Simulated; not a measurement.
# Te2Mo monolayer (2H): heat capacity C_V against temperature, fitted and tested on a withheld row

System: Te2Mo monolayer (2H), 1 Mo and 2 Te in the cell. Cell as run: a = 3.491, b = 3.491, c = 31.000 Å, angles 90.0, 90.0, 120.0°, 3 atoms. From the study “Te2Mo monolayer (2H): phonons and vibrational spectra”.

Method: DFT PBEsol, scalar-relativistic, plane waves, PAW. Settings shared by all rows: cutoff 420 eV, 12×12×1 k-mesh, 4×4×1 q-mesh, fixed occupations. Values taken over the cell's volume include its vacuum. The program's warnings: phonon interpolation lacks quadrupole term and symmetry narrowed by fft grid. Without the field, the optical modes at Γ span 118 to 295 cm⁻¹. In a sheet or slab the interpolated bending branch near Γ is rough, since the rotational sum rule isn't imposed. Spin-orbit coupling is left out, which can matter for the heavy elements here. The starting cell was built on a prototype and not taken from a measurement. These are harmonic frequencies at zero temperature: anharmonic shifts, linewidths and thermal expansion are left out.

Harmonic thermodynamic functions per atom, from the density of states. Interpolated from a 4×4×1 q mesh.

Results; the value marked ? is withheld:

```tsv
temperature (K)	heat capacity C_V (J/mol-atom/K)
0	0.00
100	16.30
200	22.00
300	23.54
400	?
500	24.40
600	24.56
700	24.66
800	24.72
900	24.76
1000	24.79
```

**Question.** Choose a law, fit it, and give the withheld heat capacity C_V (temperature = 400 K).

**Law.** At high temperature the harmonic heat capacity approaches 3R as C_V = 3R (1 − Θ²/20T² + b/T⁴), a parabola in 1/T², with Θ the second-moment Debye temperature. Only rows above 0.85 × 3R are used. In symbols, C_V = c0 + c1 w + c2 w², w = 10⁴/T², with heat capacity C_V in J/mol-atom/K.

**Fit.** Least squares on 8 rows gives c0 = 24.9203, c1 = -13.0591 and c2 = 5.5177.

```tsv
temperature (K)	w	computed	fit	computed − fit
200	0.25	22.00	22.000	0.000
300	0.11111	23.54	23.537	0.003
500	0.04	24.40	24.407	-0.007
600	0.027778	24.56	24.562	-0.002
700	0.020408	24.66	24.656	0.004
800	0.015625	24.72	24.718	0.002
900	0.012346	24.76	24.760	0.000
1000	0.01	24.79	24.790	0.000
```

The intercept, 24.92, stands against 3R = 24.94 J/(mol K). From the linear term, Θ = √(−20 × 10⁴ c1 / c0) = 324 K.

**Prediction.** At temperature = 400 K, w = 0.0625, so the law predicts 24.126 J/mol-atom/K. The computed value is 24.12 J/mol-atom/K, within one unit of its last digit of the prediction. The row lies between fitted rows, so this is an interpolation. The miss is of the size of the rounding of the printed values.

Measured cost: 4.5 min on 8 threads of AMD EPYC 7R43 (Zen 3), shared host (DFPT phonons, PBEsol, Te2Mo, 3 atoms, k-mesh 12×12×1, cutoff 420 eV, q-mesh 4×4×1).

[Logs are printed without paths, hosts, clocks, repeated set-up lines and the standing remarks that a program may print on its own settings, such as how far it seeks lower states.]

[Hosts, paths, dates, database ids (printed as entryN), source tags and the programs' standing remarks are cut or masked in the printed files.]
